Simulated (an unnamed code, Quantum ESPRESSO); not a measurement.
# Hf(0001), 6 layers: vacuum level and surface dipole, part 2 of 6

Wanted: work functions and the surface dipole of Hf(0001), 6 layers at several levels, with their cost.

Quantum ESPRESSO 7.5; plane-wave DFT, PBE, GBRV ultrasoft pseudopotentials; geometry and cross-check by the unnamed code with PAW datasets.

So far. Step 2 (Relaxation with the unnamed code): The relaxation lowers the energy by 17 meV an atom. Held were the atoms numbered 3 and 4; the forces quoted are those on the free ones.

## (3) Ground state

The work function is the vacuum level less the Fermi level, so the run needs a vacuum wide enough for a flat potential.

Level of this step: plane-wave DFT, PBE, GBRV ultrasoft pseudopotentials (Quantum ESPRESSO 7.5).

scf.in reads:

```
&control
  prefix = 'scf'
  outdir = './out'
  pseudo_dir = './pseudo'
  calculation = 'scf'
  tprnfor = .true.
/
&system
  ibrav = 0
  nat = 6
  ntyp = 1
  ecutwfc = 40
  ecutrho = 200
  occupations = 'smearing'
  smearing = 'mv'
  degauss = 0.02
/
&electrons
  conv_thr = 1e-07
  mixing_beta = 0.4
  electron_maxstep = 120
  mixing_mode = 'local-TF'
/
ATOMIC_SPECIES
  Hf  178.4900  hf_pbe_v1.uspp.F.UPF
CELL_PARAMETERS angstrom
  3.19999999999411 0.00000000000000 0.00000000000000
  1.59999999999705 2.77128129210510 0.00000000000000
  0.00000000000000 0.00000000000000 28.65600000000000
ATOMIC_POSITIONS crystal
  Hf  0.666666666667 0.666666666667 0.281643087526
  Hf  0.000000000000 -0.000000000000 0.364754125140
  Hf  0.666666666667 0.666666666667 0.455834729200
  Hf  0.000000000000 0.000000000000 0.544165270800
  Hf  0.666666666667 0.666666666667 0.635245868097
  Hf  -0.000000000000 0.000000000000 0.718356906399
K_POINTS automatic
  12 12 1 0 0 0
```

Run with:

```sh
OMP_NUM_THREADS=1 mpirun -n 4 pw.x -nk 4 -in scf.in > scf.out
```

What it wrote:

```text
Program PWSCF v.7.5 starts
[citation notice left out]

     Parallel version (MPI & OpenMP), running on       4 processor cores
     Number of MPI processes:                 4
     Threads/MPI process:                     1

     MPI processes distributed on     1 nodes
[...]
Current dimensions of program PWSCF are:
     Max number of different atomic species (ntypx) = 10
     Max number of k-points (npk) =  40000
     Max angular momentum in pseudopotentials (lmaxx) =  4
     Message from routine setup:
     using ibrav=0 with symmetry is DISCOURAGED, use correct ibrav instead

     K-points division:     npool     =       4
     Subspace diagonalization in iterative solution of the eigenvalue problem:
     a serial algorithm will be used

     G-vector sticks info
     --------------------
     sticks:   dense  smooth     PW     G-vecs:    dense   smooth      PW
     Sum         499     409    121                81957    58491   10335

     Using Slab Decomposition

     bravais-lattice index     =            0
     lattice parameter (alat)  =       6.0471  a.u.
     unit-cell volume          =    1714.9156 (a.u.)^3
     number of atoms/cell      =            6
     number of atomic types    =            1
     number of electrons       =        72.00
     number of Kohn-Sham states=           43
     kinetic-energy cutoff     =      40.0000  Ry
     charge density cutoff     =     200.0000  Ry
     scf convergence threshold =      1.0E-07
     mixing beta               =       0.4000
     number of iterations used =            8  local-TF  mixing
     Exchange-correlation= SLA  PW   PBE  PBE
                           (   1   4   3   4   0   0   0)

     celldm(1)=   6.047124  celldm(2)=   0.000000  celldm(3)=   0.000000
     celldm(4)=   0.000000  celldm(5)=   0.000000  celldm(6)=   0.000000

     crystal axes: (cart. coord. in units of alat)
               a(1) = (   1.000000   0.000000   0.000000 )
               a(2) = (   0.500000   0.866025   0.000000 )
               a(3) = (   0.000000   0.000000   8.955000 )

     reciprocal axes: (cart. coord. in units 2 pi/alat)
               b(1) = (  1.000000 -0.577350  0.000000 )
               b(2) = (  0.000000  1.154701  0.000000 )
               b(3) = (  0.000000  0.000000  0.111669 )

     PseudoPot. # 1 for Hf read from file:
     ./pseudo/hf_pbe_v1.uspp.F.UPF
     Pseudo is Ultrasoft + core correction, Zval = 12.0
     Generated by new atomic code, or converted to UPF format
     Using radial grid of  921 points,  8 beta functions with:
                l(1) =   0
                l(2) =   0
                l(3) =   0
                l(4) =   1
                l(5) =   1
                l(6) =   2
                l(7) =   2
                l(8) =   3
     Q(r) pseudized with  6 coefficients,  rinner =    1.200   1.200   1.200
                                                       1.200   1.200   1.200
                                                       1.200

     atomic species   valence    mass     pseudopotential
     Hf               12.00   178.49000     Hf( 1.00)

     12 Sym. Ops., with inversion, found ( 6 have fractional translation)

   Cartesian axes

     site n.     atom                  positions (alat units)
         1        Hf     tau(   1) = (   1.0000000   0.5773503   2.5221138  )
         2        Hf     tau(   2) = (   0.0000000   0.0000000   3.2663732  )
         3        Hf     tau(   3) = (   1.0000000   0.5773503   4.0820000  )
         4        Hf     tau(   4) = (   0.0000000   0.0000000   4.8730000  )
         5        Hf     tau(   5) = (   1.0000000   0.5773503   5.6886267  )
         6        Hf     tau(   6) = (   0.0000000   0.0000000   6.4328861  )

     number of k points=    19  Marzari-Vanderbilt smearing, width (Ry)=  0.0200
                       cart. coord. in units 2pi/alat
        k(    1) = (   0.0000000   0.0000000   0.0000000), wk =   0.0138889
        k(    2) = (   0.0000000   0.0962250   0.0000000), wk =   0.0833333
        k(    3) = (   0.0000000   0.1924501   0.0000000), wk =   0.0833333
        k(    4) = (   0.0000000   0.2886751   0.0000000), wk =   0.0833333
        k(    5) = (   0.0000000   0.3849002   0.0000000), wk =   0.0833333
        k(    6) = (   0.0000000   0.4811252   0.0000000), wk =   0.0833333
        k(    7) = (   0.0000000  -0.5773503   0.0000000), wk =   0.0416667
        k(    8) = (   0.0833333   0.1443376   0.0000000), wk =   0.0833333
        k(    9) = (   0.0833333   0.2405626   0.0000000), wk =   0.1666667
        k(   10) = (   0.0833333   0.3367877   0.0000000), wk =   0.1666667
[...]
k(   19) = (   0.3333333  -0.5773503   0.0000000), wk =   0.0277778

     Dense  grid:    81957 G-vectors     FFT dimensions: (  27,  27, 243)

     Smooth grid:    58491 G-vectors     FFT dimensions: (  27,  27, 225)

     Check: negative core charge=   -0.000017

     Initial potential from superposition of free atoms

     starting charge      60.0000, renormalised to      72.0000

     negative rho (up, down):  7.659E-01 0.000E+00
     Starting wfcs are   78 randomized atomic wfcs

     Self-consistent Calculation

     iteration #  1     ecut=    40.00 Ry     beta= 0.40
     Davidson diagonalization with overlap
     ethr =  1.00E-02,  avg # of iterations =  7.3

     negative rho (up, down):  6.996E-01 0.000E+00

     total energy              =    -952.80381999 Ry
     estimated scf accuracy    <     122.79540032 Ry

     iteration #  2     ecut=    40.00 Ry     beta= 0.40
[...]
negative rho (up, down):  5.945E-01 0.000E+00

[...]
total energy              =    -955.74223611 Ry
     estimated scf accuracy    <       8.69683701 Ry

     iteration #  3     ecut=    40.00 Ry     beta= 0.40
[...]
negative rho (up, down):  5.480E-01 0.000E+00

[...]
total energy              =    -952.85823914 Ry
     estimated scf accuracy    <       4.56932588 Ry

     iteration #  4     ecut=    40.00 Ry     beta= 0.40
[...]
negative rho (up, down):  5.525E-01 0.000E+00

[...]
total energy              =    -953.65651413 Ry
     estimated scf accuracy    <       0.38081757 Ry

[...]
total energy              =    -953.65802612 Ry
     estimated scf accuracy    <       0.22235010 Ry

     iteration #  9     ecut=    40.00 Ry     beta= 0.40
[...]
negative rho (up, down):  6.513E-01 0.000E+00

[...]
total energy              =    -953.65373233 Ry
     estimated scf accuracy    <       0.11855254 Ry

     iteration # 10     ecut=    40.00 Ry     beta= 0.40
[...]
negative rho (up, down):  6.521E-01 0.000E+00

[...]
total energy              =    -953.64324509 Ry
     estimated scf accuracy    <       0.08491633 Ry

     iteration # 11     ecut=    40.00 Ry     beta= 0.40
[...]
negative rho (up, down):  6.555E-01 0.000E+00

[...]
total energy              =    -953.64509112 Ry
     estimated scf accuracy    <       0.02531225 Ry

     iteration # 12     ecut=    40.00 Ry     beta= 0.40
[...]
c_bands:  1 eigenvalues not converged
[...]
negative rho (up, down):  6.600E-01 0.000E+00

[...]
total energy              =    -953.64376830 Ry
     estimated scf accuracy    <       0.02334052 Ry

     iteration # 13     ecut=    40.00 Ry     beta= 0.40
[...]
negative rho (up, down):  6.633E-01 0.000E+00

[...]
total energy              =    -953.64428195 Ry
     estimated scf accuracy    <       0.00111361 Ry

     iteration # 14     ecut=    40.00 Ry     beta= 0.40
[...]
c_bands:  2 eigenvalues not converged
     c_bands:  1 eigenvalues not converged
     c_bands:  1 eigenvalues not converged
[...]
negative rho (up, down):  6.632E-01 0.000E+00

[...]
total energy              =    -953.64437060 Ry
     estimated scf accuracy    <       0.00009190 Ry

     iteration # 15     ecut=    40.00 Ry     beta= 0.40
[...]
c_bands:  1 eigenvalues not converged
[...]
negative rho (up, down):  6.632E-01 0.000E+00

[...]
total energy              =    -953.64438418 Ry
     estimated scf accuracy    <       0.00001445 Ry

     iteration # 16     ecut=    40.00 Ry     beta= 0.40
[...]
negative rho (up, down):  6.632E-01 0.000E+00

[...]
total energy              =    -953.64438627 Ry
     estimated scf accuracy    <       0.00001538 Ry

     iteration # 17     ecut=    40.00 Ry     beta= 0.40
[...]
negative rho (up, down):  6.632E-01 0.000E+00

[...]
total energy              =    -953.64438691 Ry
     estimated scf accuracy    <       0.00000220 Ry

     iteration # 18     ecut=    40.00 Ry     beta= 0.40
[...]
negative rho (up, down):  6.633E-01 0.000E+00

[...]
total energy              =    -953.64438720 Ry
     estimated scf accuracy    <       0.00000037 Ry

     iteration # 19     ecut=    40.00 Ry     beta= 0.40
[...]
negative rho (up, down):  6.632E-01 0.000E+00

[...]
total energy              =    -953.64438727 Ry
     estimated scf accuracy    <       0.00000014 Ry

     iteration # 20     ecut=    40.00 Ry     beta= 0.40
[...]
negative rho (up, down):  6.632E-01 0.000E+00

[...]
End of self-consistent calculation

          k = 0.0000 0.0000 0.0000 (  7213 PWs)   bands (ev):

   -56.2872 -56.2872 -56.0692 -56.0344 -55.8982 -55.8979 -25.2250 -25.2012
   -25.0234 -24.6994 -24.6279 -24.6279 -24.6279 -24.6279 -24.4410 -24.4410
   -24.4392 -24.3800 -24.3800 -24.3568 -24.2790 -24.2790 -24.2767 -24.2767
    -1.2947  -0.7760   0.0204   0.9954   1.7091   2.0715   5.5866   5.6091
     6.0840   6.2057   6.5530   6.8685   6.8685   6.8729   6.8729   6.9795
     6.9795   7.0521   7.0521

          k = 0.0000 0.0962 0.0000 (  7249 PWs)   bands (ev):

   -56.2847 -56.2847 -56.0663 -56.0325 -55.8960 -55.8957 -25.2120 -25.1912
   -25.0175 -24.7205 -24.6732 -24.6557 -24.6377 -24.6377 -24.4740 -24.4583
   -24.4522 -24.3929 -24.3878 -24.3600 -24.3118 -24.3110 -24.2869 -24.2841
    -1.0888  -0.5744   0.2162   1.1893   1.9137   2.2805   5.4830   5.5070
     5.9239   6.0753   6.3305   6.6199   6.6343   6.7850   6.9788   7.0086
     7.0484   7.0710   7.1432

          k = 0.0000 0.1925 0.0000 (  7291 PWs)   bands (ev):

   -56.2780 -56.2780 -56.0582 -56.0274 -55.8900 -55.8898 -25.1773 -25.1650
   -25.0030 -24.8091 -24.7857 -24.7094 -24.6643 -24.6643 -24.5616 -24.5366
   -24.4823 -24.4195 -24.4097 -24.3976 -24.3860 -24.3654 -24.3082 -24.3042
    -0.5031  -0.0070   0.7583   1.7142   2.4669   2.8435   5.0746   5.2240
     5.5249   5.6386   5.9835   6.0513   6.1096   6.4811   6.7899   6.9598
     7.1701   7.2023   7.3573

          k = 0.0000 0.2887 0.0000 (  7289 PWs)   bands (ev):

   -56.2688 -56.2688 -56.0467 -56.0207 -55.8818 -55.8817 -25.1368 -25.1350
   -24.9946 -24.9437 -24.9179 -24.8007 -24.7002 -24.7001 -24.6811 -24.6260
   -24.5231 -24.5220 -24.4783 -24.4398 -24.4044 -24.3909 -24.3372 -24.3316
     0.3638   0.8074   1.4946   2.3617   3.1095   3.4758   4.6030   4.8500
     5.0428   5.1847   5.4590   5.6776   5.7068   6.2900   6.5966   6.8292
     6.8980   7.1282   7.4353

          k = 0.0000 0.3849 0.0000 (  7336 PWs)   bands (ev):

   -56.2595 -56.2595 -56.0347 -56.0146 -55.8736 -55.8735 -25.1306 -25.1274
   -25.0696 -25.0638 -24.9580 -24.9166 -24.7818 -24.7358 -24.7356 -24.7043
   -24.6101 -24.5605 -24.5242 -24.4703 -24.4234 -24.4212 -24.3662 -24.3590
     1.3314   1.6453   2.1460   2.7611   3.3109   3.5999   4.2568   4.5745
     4.7191   4.9069   5.2325   5.7641   5.7753   6.3775   6.5588   6.7761
     6.8682   7.0811   7.1326

          k = 0.0000 0.4811 0.0000 (  7344 PWs)   bands (ev):

   -56.2527 -56.2527 -56.0252 -56.0108 -55.8676 -55.8675 -25.1943 -25.1916
   -25.1101 -25.1006 -25.0124 -24.9727 -24.8087 -24.7616 -24.7613 -24.7527
   -24.6487 -24.5880 -24.5469 -24.4926 -24.4528 -24.4388 -24.3873 -24.3790
     2.1123   2.2095   2.4969   2.8417   3.1362   3.3432   4.0434   4.3883
     4.6628   4.7432   5.0482   6.0570   6.0955   6.8078   6.8478   6.9097
     6.9671   7.1190   7.2475

[...]
the Fermi energy is     5.8204 ev

!    total energy              =    -953.64438729 Ry
     estimated scf accuracy    <          5.6E-09 Ry
     smearing contrib. (-TS)   =      -0.00192481 Ry
     internal energy E=F+TS    =    -953.64246248 Ry

     The total energy is F=E-TS. E is the sum of the following terms:
     one-electron contribution =   -4322.26385177 Ry
     hartree contribution      =    2163.20049731 Ry
     xc contribution           =    -454.14569143 Ry
     ewald contribution        =    1659.56658342 Ry

     convergence has been achieved in  20 iterations

     negative rho (up, down):  6.632E-01 0.000E+00

     Forces acting on atoms (cartesian axes, Ry/au):

     atom    1 type  1   force =    -0.00000000    0.00000000   -0.00010369
     atom    2 type  1   force =     0.00000000    0.00000000   -0.00119760
     atom    3 type  1   force =    -0.00000000    0.00000000    0.00515145
     atom    4 type  1   force =     0.00000000    0.00000000   -0.00515145
     atom    5 type  1   force =     0.00000000   -0.00000000    0.00119760
     atom    6 type  1   force =     0.00000000   -0.00000000    0.00010369

     Total force =     0.007481     Total SCF correction =     0.000386

[...]
=------------------------------------------------------------------------------=
   JOB DONE.
=------------------------------------------------------------------------------=
```

Read from the output:

- free energy: -12974.9929 eV
- Fermi energy: 5.820 eV

The run needed 20 iterations to bring the estimated error under 1e-07 Ry; the largest force on any atom, held or free, is 0.13 eV/Å.

## (4) Potential by pp.x

plot_num = 11 writes the bare and Hartree potential. It leaves out exchange and correlation, which fade slowly, so it flattens close to the surface.

pot.in reads:

```
&inputpp
  prefix = 'scf'
  outdir = './out'
  filplot = 'pot.dat'
  plot_num = 11
/
```

Run with:

```sh
OMP_NUM_THREADS=1 mpirun -n 4 pp.x -in pot.in > pot.out
```

What it wrote:

```text
[banner, memory and clock lines left out]
Program POST-PROC v.7.5 starts

          URL

     ./out/scf.save/

     IMPORTANT: XC functional enforced from input :
     Exchange-correlation= PBE
                           (   1   4   3   4   0   0   0)
     Any further DFT definition will be discarded
     Please, verify this is what you really want

     Check: negative core charge=   -0.000017

     negative rho (up, down):  6.632E-01 0.000E+00

     Calling punch_plot, plot_num =  11
     Writing data to file  pot.dat
     Message from routine chdens:
     namelist plot not found or invalid, exiting
```

This step gave:

```
work function of the upper face                                       : 4.417 eV
slope of the potential above                                          : 0.002389 eV/Å
upper vacuum line continued to the top atoms, over the Fermi level    : 4.404 eV
work function of the lower face                                       : 4.417 eV
slope of the potential below                                          : -0.001711 eV/Å
lower vacuum line continued to the bottom atoms, over the Fermi level : 4.407 eV
```

The potential energy, planar mean oscillates, so the rows of the table below give means over windows of 2.48 Å about each position, cut where the curve ends. Its maxima inside the range that stand out by 2 % of the span (Å: eV): 9.3: -1.47, 11.8: -0.268, 13.1: -7.10, 14.3: -0.776, 15.6: -7.10, 16.9: -0.268, 19.3: -1.47. Its minima: 7.8: -7.79, 10.7: -7.46, 12.7: -7.44, 13.3: -7.39, 15.3: -7.39, 15.9: -7.44, 17.9: -7.46, 20.9: -7.79.

Electrostatic potential energy of an electron; zero at the Fermi level. Table of potential energy, planar mean by z; means over each step:

z (Å), potential energy, planar mean (eV) and a bar from the least value:
```
     1.24       4.42 ##############################
     3.72       4.40 ##############################
     6.20       1.86 ######################
     8.68      -5.35 
    11.16      -4.58 ##
    13.64      -4.88 #
    16.12      -4.69 ##
    18.60      -5.15 #
    21.08      -4.24 ###
    23.56       4.13 #############################
    26.04       4.42 ##############################
    28.52       4.42 ##############################
```

Electrostatic potential energy in the ca plane at fractional y = 0.000, with atoms of Hf within 0.2 Å of it. With pseudopotentials it is smooth inside the atoms' cores, unlike the true potential.

Ten even steps from '0' (-19 eV) to '9' (4 eV), each cell a mean:
```
20461158888887303610578888862046015899999999
51000378766777520003677666775100037899999999
76445787633467764456876434677544578999999999
88777887421257887778875212578877789999999999
87666787522367876667875323577766678999999999
63112577655577641125777555776311257899999999
30120268877887400201578778873011026899999999
20792058888887306930478888861089105799999999
```
Columns run along c (16.0 Å, from fractional 0.33 to 0.89 of the cell; values clipped at the 3rd and 97th percentile), rows up along a (3.2 Å). Atoms in or near the plane, at fractional coordinates: Hf at (0.36, 0.00), Hf at (0.54, 0.00), Hf at (0.72, 0.00).

A straight line through the vacuum has a slope of 2 meV/Å; the tail of the density may enter that fit.

## (5) Macroscopic average

A running mean over one period damps the atomic wiggles and leaves the mean of this pseudopotential's potential.

avg.in reads:

```
1
pot.dat
1.0
453
3
4.7832747667
```

Run with:

```sh
OMP_NUM_THREADS=1 average.x < avg.in > avg.out
```

What it wrote:

```text
[banner, memory and clock lines left out]
Program AVERAGE v.7.5 starts

          URL

     Reading header from file  pot.dat
     Reading data from file  pot.dat
     Output written to file avg.dat

[...]
```

Numbers from this step:

* average.x's running mean inside the slab, on the run's own zero: 1.048 eV
* mean potential by an exact Fourier window inside the slab, on the run's own zero: 1.048 eV

The potential energy (planar mean) oscillates, so the rows of the table below give means over windows of 2.53 Å about each position, cut where the curve ends. Its maxima inside the range that stand out by 2 % of the span (Å: eV): 9.2: -1.43, 11.8: -0.251, 13.1: -7.10, 14.4: -0.736, 15.6: -7.10, 16.9: -0.251, 19.4: -1.43. Its minima: 7.7: -7.81, 10.8: -7.47, 12.8: -7.43, 13.3: -7.41, 15.3: -7.41, 15.9: -7.43, 17.9: -7.47, 20.9: -7.81.

Electrostatic potential energy of an electron; zero at the Fermi level; window 2.5312 Å. Table of potential energy by z; means over each step:

```
z (Å)  planar mean (eV)  running mean (eV)
 1.26              4.42               4.42
 3.79              4.40               4.37
 6.33              1.24              0.761
 8.86             -5.39              -5.17
11.39             -4.58              -4.69
13.92             -4.88              -4.87
16.45             -4.59              -4.68
18.98             -5.31              -5.16
21.51             -2.55              -2.04
24.04              4.31               4.13
26.57              4.42               4.42
```

Where the running mean is not flat inside, average.x's window, rounded to the grid, doesn't match the spacings there.

(Part 2 of 6 ends here.)

[Logs are printed without paths, hosts, clocks, repeated set-up lines and the standing remarks that a program may print on its own settings, such as how far it seeks lower states.]

[Hosts, paths, dates, database ids (printed as entryN), source tags and the programs' standing remarks are cut or masked in the printed files.]

[Maps of the electrostatic potential energy from the unnamed code leave out the sawtooth potential of an applied field or a dipole correction, so their vacuum need not be flat; planar profiles and work functions include it.]
